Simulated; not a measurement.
## Gap series from Ru(0001) / 4.75 Å vacuum / Ru(0001)

Aim: how fast does the conductance fall with the vacuum gap, starting from Ru(0001) / 4.75 Å vacuum / Ru(0001)?

Main program and level: unnamed code; plane-wave DFT, LDA, PAW files; density and current solved under bias between two reservoirs (Landauer), atoms on ideal sites.

This is a report of a sequence of runs, with most program output left out.

### Step 1. The structure

The cell holds 24 atoms: 24 Ru. Cell: a = 2.706 Å, b = 2.706 Å, c = 65.851 Å, α = 90.0°, β = 90.0°, γ = 120.0°. It derives from Ru. Regions: left lead, 12 atoms (12 Ru); right lead, 12 atoms (12 Ru). Vacuum lies along c.

### Step 2. The sweep at 4.75 Å

The density is solved on a 8×8 mesh with one point along the slab's normal, since vacuum closes the cell; the transmission takes a finer 18×18 mesh, because tunnelling weighs small parts of the zone. The current is taken at 300 K, and the energy step of 0.036 eV resolves that Fermi function; the density is filled with the wider smearing of 0.1 eV, which the coarser mesh needs. The outer part of each lead acts as a reservoir.

input.yaml

```yaml
crystal:
  lattice:
    - [2.7058, 0.0, 0.0]
    - [-1.3529, 2.3432915376, 0.0]
    - [0.0, 0.0, 65.8509]
  atoms:
    - { symbol: Ru, position: [0.3333333333, 0.6666666667, 0.1063007491] }
    - { symbol: Ru, position: [0.6666666667, 0.3333333333, 0.1388128332] }
    - { symbol: Ru, position: [0.3333333333, 0.6666666667, 0.1713249174] }
    - { symbol: Ru, position: [0.6666666667, 0.3333333333, 0.2038370015] }
    - { symbol: Ru, position: [0.3333333333, 0.6666666667, 0.2363490856] }
    - { symbol: Ru, position: [0.6666666667, 0.3333333333, 0.2688611697] }
    - { symbol: Ru, position: [0.3333333333, 0.6666666667, 0.3013732538] }
    - { symbol: Ru, position: [0.6666666667, 0.3333333333, 0.3338853379] }
    - { symbol: Ru, position: [0.3333333333, 0.6666666667, 0.3663974221] }
    - { symbol: Ru, position: [0.6666666667, 0.3333333333, 0.3989095062] }
    - { symbol: Ru, position: [0.3333333333, 0.6666666667, 0.4314215903] }
    - { symbol: Ru, position: [0.6666666667, 0.3333333333, 0.4639336744] }
    - { symbol: Ru, position: [0.6666666667, 0.3333333333, 0.5360663256] }
    - { symbol: Ru, position: [0.3333333333, 0.6666666667, 0.5685784097] }
    - { symbol: Ru, position: [0.6666666667, 0.3333333333, 0.6010904938] }
    - { symbol: Ru, position: [0.3333333333, 0.6666666667, 0.6336025779] }
    - { symbol: Ru, position: [0.6666666667, 0.3333333333, 0.6661146621] }
    - { symbol: Ru, position: [0.3333333333, 0.6666666667, 0.6986267462] }
    - { symbol: Ru, position: [0.6666666667, 0.3333333333, 0.7311388303] }
    - { symbol: Ru, position: [0.3333333333, 0.6666666667, 0.7636509144] }
    - { symbol: Ru, position: [0.6666666667, 0.3333333333, 0.7961629985] }
    - { symbol: Ru, position: [0.3333333333, 0.6666666667, 0.8286750826] }
    - { symbol: Ru, position: [0.6666666667, 0.3333333333, 0.8611871668] }
    - { symbol: Ru, position: [0.3333333333, 0.6666666667, 0.8936992509] }
kpoints:
  mp_grid: { grid: [8, 8, 1] }
hamiltonian:
  xc: lda
scf:
  occupations: { method: fermi_dirac, width: 0.1 }
  max_iter: 80
output:
  current_voltage:
    leads: [[5, 7], [17, 19]]
    bias: [0.6]
    kmesh: [18, 18]
    de: 0.036
    electrode_ends: [11, 12]
  write_potential: true
  write_density: true
  volumetric_format: npy
  elf: true
```

Started as:

```console
> dft run input.yaml --threads 4 --pin off --max-ram 15360MiB --backend cpu --events-out ev --progress --plain --runs-dir out
```

The job ended after 4.6 min (4 threads of Intel Xeon Platinum 8375C at 2.90GHz (Ice Lake), shared host; peak memory 4.5 GiB).

Numbers from this step:

| Quantity | Value |
| --- | --- |
| free energy | -138193.8719 eV |
| energy at zero smearing | -138193.5102 eV |
| Fermi energy | 16.93 eV |
| conductance at 0 V | 2.14e14 S/m² |
| conductance at 0 V per cell | 0.1750 G₀ |
| current at 0.6 V | 6.11e-6 A |
| voltage drop at 0.6 V | 0.5204 V |
| cell area | 6.340 Å² |
| I/V at the lowest positive bias, per cell | 0.1314 G₀ |

Cell area 6.340 Å². Table of current through one cell, I by bias:

```tsv
bias (V)	current through one cell, I (μA)
0.000	0
0.600	6.11
```

Curves for up to five of the biases; the window between the two Fermi levels is ±V/2. The transmission per spin, zone mean by energy, zero at the mean Fermi level; read off at these points:

```tsv
energy (eV)	0 V	0.6 V
-0.576	-	0.112
-0.504	-	0.0708
-0.468	-	0.0982
-0.396	-	0.130
-0.360	-	0.152
-0.288	0.144	0.168
-0.252	0.155	0.159
-0.216	0.167	0.149
-0.180	0.144	0.148
-0.144	0.147	0.149
-0.108	0.210	0.137
-0.072	0.196	0.114
-0.036	0.173	0.108
0.000	0.166	0.110
0.036	0.180	0.112
0.072	0.181	0.113
0.144	0.169	0.146
0.180	0.118	0.129
0.252	0.116	0.136
0.288	0.109	0.125
0.360	-	0.0967
0.396	-	0.0747
0.468	-	0.0633
0.504	-	0.0632
0.576	-	0.0828
```

Table of open channels of the leads at 0 V, zone mean by energy, zero at the Fermi level:

```tsv
energy (eV)	channels left	channels right
-0.288	1.34	1.34
-0.252	1.34	1.34
-0.216	1.38	1.38
-0.180	1.41	1.41
-0.144	1.49	1.49
-0.108	1.45	1.45
-0.072	1.45	1.45
-0.036	1.43	1.43
0.000	1.41	1.41
0.036	1.41	1.41
0.072	1.41	1.41
0.108	1.41	1.41
0.144	1.40	1.40
0.180	1.28	1.28
0.216	1.28	1.28
0.252	1.30	1.30
0.288	1.30	1.30
```

The Hartree potential energy less that at 0 V, planar mean, 0.6 V by z:

```tsv
z (Å)	Hartree potential energy less that at 0 V, planar mean, 0.6 V (eV)
0	0.00472
2	0.120
4	0.233
6	0.305
8	0.304
10	0.303
12	0.299
14	0.293
16	0.288
18	0.278
20	0.273
22	0.259
24	0.246
26	0.240
28	0.238
30	0.261
32	0.147
34	-0.193
36	-0.253
38	-0.246
40	-0.257
42	-0.266
44	-0.271
46	-0.274
48	-0.276
50	-0.283
52	-0.287
54	-0.292
56	-0.295
58	-0.296
60	-0.296
62	-0.215
64	-0.101
```

ELF in the ca plane at fractional y = 0.333, with atoms of Ru within 0.2 Å of it. It is the smooth field of the valence electrons, not physical close to the nuclei.

Ten even steps from '0' (0.00) to '9' (0.65), each cell a mean:
```
89854433344589744433344689744334443211000000
98973444443898963444444888954444554321000000
95883444443885973444444975964444554321000000
99974443443799964443444899954434444321000000
68644444444478644444444578534344433211000000
44444356534444443356434444344466432210000000
44443367534444443367534444443467532210000000
44434355434344444355434344344455432210000000
```
Columns run along c (16.0 Å, from fractional 0.73 to 0.97 of the cell), rows up along a (2.7 Å). Atoms in or near the plane, at fractional coordinates: Ru at (0.73, 0.67), Ru at (0.80, 0.67), Ru at (0.86, 0.67).

Electrostatic potential energy in the ca plane at fractional y = 0.333, with atoms of Ru within 0.2 Å of it. With pseudopotentials it is smooth inside the atoms' cores, unlike the true potential.

Values in eV, 5 rows by 16 columns, each cell a mean:
```
-46   4  13  14 -35 -14  14  14 -15 -34  15  14  20  22  22  22
-79  -8  17  14 -64 -36  17  17 -37 -63  14  18  21  22  22  22
-44   4  12  14 -33 -13  14  14 -14 -32  14  13  20  22  22  22
  9  15  -4  11  11  14   3   3  13  11  10  -4  18  22  22  22
 10  15  -3  11  11  14   3   4  14  11  11  -3  18  22  22  22
```
Columns run along c (16.0 Å, from fractional 0.73 to 0.97 of the cell; values clipped at the 3rd and 97th percentile), rows up along a (2.7 Å). Atoms in or near the plane, at fractional coordinates: Ru at (0.73, 0.67), Ru at (0.80, 0.67), Ru at (0.86, 0.67).

Valence density in the ca plane at fractional y = 0.333, with atoms of Ru within 0.2 Å of it. It is the smooth field of the valence electrons, not physical close to the nuclei.

Ten even steps from '0' (0.00 × 1e0 e/Å³) to '9' (9.77 × 1e0 e/Å³), each cell a mean:
```
24210000000134200000000133200000000000000000
68620000000278510000000378510000000000000000
89830000000389720000000499610000000000000000
58520000000267510000000377410000000000000000
12100000000022100000000122100000000000000000
00000011100000000011000000000011000000000000
00000011100000000011100000000011000000000000
00000011000000000011000000000011000000000000
```
Columns run along c (16.0 Å, from fractional 0.73 to 0.97 of the cell), rows up along a (2.7 Å). Atoms in or near the plane, at fractional coordinates: Ru at (0.73, 0.67), Ru at (0.80, 0.67), Ru at (0.86, 0.67).

I/V at 0.6 V is 0.1314 G0 per cell. The conductance at 0 V is 1.3 times that: the 0 V transmission averaged over ±0.3 eV is 0.16; the step from there to 0.13 is the change of the transmission under bias.

By hand: at 0.6 V the transmission averages 0.133 per spin between −V/2 and V/2, so I ≈ G0 T V = 7.748×10⁻⁵ S × 0.133 × 0.6 V = 6.2e-6 A, against 6.1e-6 A from the program's sum.

### Step 3. The sweep at 6.5 Å, gap 6.5 A, plane to plane

The electrodes are moved to 6.5 Å; the physical settings stay.

The cell differs from the one that the last finished run ended in (c 65.851 → 67.601 Å).

input.yaml

```yaml
crystal:
  lattice:
    - [2.7058, 0.0, 0.0]
    - [-1.3529, 2.3432915376, 0.0]
    - [0.0, 0.0, 67.6009]
  atoms:
    - { symbol: Ru, position: [0.3333333333, 0.6666666667, 0.1035489172] }
    - { symbol: Ru, position: [0.6666666667, 0.3333333333, 0.1352193536] }
    - { symbol: Ru, position: [0.3333333333, 0.6666666667, 0.1668897899] }
    - { symbol: Ru, position: [0.6666666667, 0.3333333333, 0.1985602263] }
    - { symbol: Ru, position: [0.3333333333, 0.6666666667, 0.2302306626] }
    - { symbol: Ru, position: [0.6666666667, 0.3333333333, 0.2619010989] }
    - { symbol: Ru, position: [0.3333333333, 0.6666666667, 0.2935715353] }
    - { symbol: Ru, position: [0.6666666667, 0.3333333333, 0.3252419716] }
    - { symbol: Ru, position: [0.3333333333, 0.6666666667, 0.356912408] }
    - { symbol: Ru, position: [0.6666666667, 0.3333333333, 0.3885828443] }
    - { symbol: Ru, position: [0.3333333333, 0.6666666667, 0.4202532807] }
    - { symbol: Ru, position: [0.6666666667, 0.3333333333, 0.451923717] }
    - { symbol: Ru, position: [0.6666666667, 0.3333333333, 0.548076283] }
    - { symbol: Ru, position: [0.3333333333, 0.6666666667, 0.5797467193] }
    - { symbol: Ru, position: [0.6666666667, 0.3333333333, 0.6114171557] }
    - { symbol: Ru, position: [0.3333333333, 0.6666666667, 0.643087592] }
    - { symbol: Ru, position: [0.6666666667, 0.3333333333, 0.6747580284] }
    - { symbol: Ru, position: [0.3333333333, 0.6666666667, 0.7064284647] }
    - { symbol: Ru, position: [0.6666666667, 0.3333333333, 0.7380989011] }
    - { symbol: Ru, position: [0.3333333333, 0.6666666667, 0.7697693374] }
    - { symbol: Ru, position: [0.6666666667, 0.3333333333, 0.8014397737] }
    - { symbol: Ru, position: [0.3333333333, 0.6666666667, 0.8331102101] }
    - { symbol: Ru, position: [0.6666666667, 0.3333333333, 0.8647806464] }
    - { symbol: Ru, position: [0.3333333333, 0.6666666667, 0.8964510828] }
kpoints:
  mp_grid: { grid: [8, 8, 1] }
hamiltonian:
  xc: lda
scf:
  occupations: { method: fermi_dirac, width: 0.1 }
  max_iter: 80
output:
  current_voltage:
    leads: [[5, 7], [17, 19]]
    bias: [0.6]
    kmesh: [18, 18]
    de: 0.036
    electrode_ends: [11, 12]
  write_potential: true
  write_density: true
  volumetric_format: npy
```

Wall time 4.4 min (4 threads); peak memory 4.4 GiB.

Numbers from this step:

| Property | Result |
| --- | --- |
| free energy | -138193.7828 eV |
| energy at zero smearing | -138193.4181 eV |
| Fermi energy | 16.35 eV |
| conductance at 0 V | 1.28e13 S/m² |
| conductance at 0 V per cell | 0.01047 G₀ |
| current at 0.6 V | 3.89e-7 A |
| voltage drop at 0.6 V | 0.5968 V |
| I/V at the lowest positive bias, per cell | 0.008371 G₀ |

Cell area 6.340 Å². The current through one cell, I by bias:

```tsv
bias (V)	current through one cell, I (nA)
0.000	0
0.600	389
```

I/V at 0.6 V is 0.008371 G0 per cell, against 0.1314 at 4.75 Å. The conductance at 0 V is 1.3 times that: the 0 V transmission averaged over ±0.3 eV is 0.015; the step from there to 0.0084 is the change of the transmission under bias.

### Step 4. The sweep at 3.25 Å, gap 3.25 A, plane to plane

The gap changes to 3.25 Å.

The cell differs from the one that the last finished run ended in (c 67.601 → 64.351 Å).

input.yaml

```yaml
crystal:
  lattice:
    - [2.7058, 0.0, 0.0]
    - [-1.3529, 2.3432915376, 0.0]
    - [0.0, 0.0, 64.3509]
  atoms:
    - { symbol: Ru, position: [0.3333333333, 0.6666666667, 0.1087785874] }
    - { symbol: Ru, position: [0.6666666667, 0.3333333333, 0.1420485184] }
    - { symbol: Ru, position: [0.3333333333, 0.6666666667, 0.1753184493] }
    - { symbol: Ru, position: [0.6666666667, 0.3333333333, 0.2085883803] }
    - { symbol: Ru, position: [0.3333333333, 0.6666666667, 0.2418583112] }
    - { symbol: Ru, position: [0.6666666667, 0.3333333333, 0.2751282422] }
    - { symbol: Ru, position: [0.3333333333, 0.6666666667, 0.3083981731] }
    - { symbol: Ru, position: [0.6666666667, 0.3333333333, 0.3416681041] }
    - { symbol: Ru, position: [0.3333333333, 0.6666666667, 0.3749380351] }
    - { symbol: Ru, position: [0.6666666667, 0.3333333333, 0.408207966] }
    - { symbol: Ru, position: [0.3333333333, 0.6666666667, 0.441477897] }
    - { symbol: Ru, position: [0.6666666667, 0.3333333333, 0.4747478279] }
    - { symbol: Ru, position: [0.6666666667, 0.3333333333, 0.5252521721] }
    - { symbol: Ru, position: [0.3333333333, 0.6666666667, 0.558522103] }
    - { symbol: Ru, position: [0.6666666667, 0.3333333333, 0.591792034] }
    - { symbol: Ru, position: [0.3333333333, 0.6666666667, 0.6250619649] }
    - { symbol: Ru, position: [0.6666666667, 0.3333333333, 0.6583318959] }
    - { symbol: Ru, position: [0.3333333333, 0.6666666667, 0.6916018269] }
    - { symbol: Ru, position: [0.6666666667, 0.3333333333, 0.7248717578] }
    - { symbol: Ru, position: [0.3333333333, 0.6666666667, 0.7581416888] }
    - { symbol: Ru, position: [0.6666666667, 0.3333333333, 0.7914116197] }
    - { symbol: Ru, position: [0.3333333333, 0.6666666667, 0.8246815507] }
    - { symbol: Ru, position: [0.6666666667, 0.3333333333, 0.8579514816] }
    - { symbol: Ru, position: [0.3333333333, 0.6666666667, 0.8912214126] }
kpoints:
  mp_grid: { grid: [8, 8, 1] }
hamiltonian:
  xc: lda
scf:
  occupations: { method: fermi_dirac, width: 0.1 }
  max_iter: 80
output:
  current_voltage:
    leads: [[5, 7], [17, 19]]
    bias: [0.6]
    kmesh: [18, 18]
    de: 0.036
    electrode_ends: [11, 12]
  write_potential: true
  write_density: true
  volumetric_format: npy
```

The job ended after 4.4 min (4 threads; peak memory 4.2 GiB; 14 min of CPU time).

Numbers from this step:

* free energy: -138194.6781 eV
* energy at zero smearing: -138194.3345 eV
* Fermi energy: 17.44 eV
* conductance at 0 V: 5.02e14 S/m²
* conductance at 0 V per cell: 0.4105 G₀
* current at 0.6 V: 1.59e-5 A
* voltage drop at 0.6 V: 0.4180 V
* I/V at the lowest positive bias, per cell: 0.3410 G₀

Cell area 6.340 Å². Current through one cell, I against bias:

```tsv
bias (V)	current through one cell, I (μA)
0.000	0
0.600	15.9
```

I/V at 0.6 V is 0.3410 G0 per cell, against 0.008371 at 6.5 Å.

By hand for the two widest gaps: β = ln(0.131/0.00837) / (6.5 − 4.75) Å = 1.57 Å⁻¹, and ħ²β²/8m = 0.9525 eV Å² × β² = 2.36 eV.

### Step 5. The ladder

Times are for 4 threads of Intel Xeon Platinum 8375C at 2.90GHz (Ice Lake), shared host. Results by setting:

```tsv
no.	gap (A, plane to plane)	I/V at the lowest positive bias, per cell (G₀)	current at 0.6 V (A)	time	memory (GiB)
1	3.25	0.3410	1.59e-5	4.4 min	4.2
2	4.75	0.1314	6.11e-6	4.6 min	4.5
3	6.5	0.008371	3.89e-7	4.4 min	4.4
```

The runs together. Table of transmission per spin at 0 V, zone mean by energy, zero at the Fermi level:

```tsv
energy (eV)	3.25	4.75	6.5
-0.288	0.349	0.144	0.0221
-0.252	0.328	0.155	0.0329
-0.216	0.351	0.167	0.0197
-0.180	0.422	0.144	0.0160
-0.144	0.447	0.147	0.0129
-0.108	0.419	0.210	0.0111
-0.072	0.415	0.196	0.0111
-0.036	0.443	0.173	0.00843
0.000	0.404	0.166	0.0168
0.036	0.395	0.180	0.00928
0.072	0.354	0.181	0.00798
0.108	0.368	0.164	0.00731
0.144	0.384	0.169	0.00563
0.180	0.398	0.118	0.0177
0.216	0.420	0.110	0.0143
0.252	0.390	0.116	0.0206
0.288	0.423	0.109	0.0176
```

### Step 6. What came out

| Quantity | Value |
| --- | --- |
| I/V at 0.6 V, gap 3.25 Å | 0.3410 G0 per cell |
| I/V at 0.6 V, gap 4.75 Å | 0.1314 G0 per cell |
| I/V at 0.6 V, gap 6.5 Å | 0.008371 G0 per cell |
| decay constant β over all gaps | 1.15 Å⁻¹ |
| decay constant β between the two widest gaps | 1.57 Å⁻¹ |
| apparent barrier ħ²β²/8m from the widest gaps | 2.36 eV |

What this shows: Between the two widest gaps the current (at 0.6 V) falls by a factor of 4.8 per ångström (β = 1.6 Å⁻¹), an apparent barrier of 2.4 eV. The gaps are counted from plane to plane of nuclei. Over all gaps β is 1.2 Å⁻¹, lower, since the current saturates towards contact (0.34 G0 per cell at 3.25 Å). That is far under a work function; overlap of the surface potentials can't be assumed to explain it, and resonant states of the two faces may carry the current. The conductance at 0 V is 1.3 times I/V at 4.75 Å and 1.3 times I/V at 6.5 Å. At 6.5 Å the 0 V transmission averaged over ±0.3 eV is 0.015; the step from there to 0.0084 is the change of the transmission under bias. The decay is taken from the current. At 0.6 V the share of the bias that falls between the cuts in the two leads rises from 70 % at 3.25 Å to 99.5 % at 6.5 Å. On every other k-point the current at 6.5 Å differs by up to 7.4 % (at 0.6 V), a sign, though no proof, that the mesh serves.

[Logs are printed without paths, hosts, clocks, repeated set-up lines and the standing remarks that a program may print on its own settings, such as how far it seeks lower states.]

[Hosts, paths, dates, database ids (printed as entryN), source tags and the programs' standing remarks are cut or masked in the printed files.]
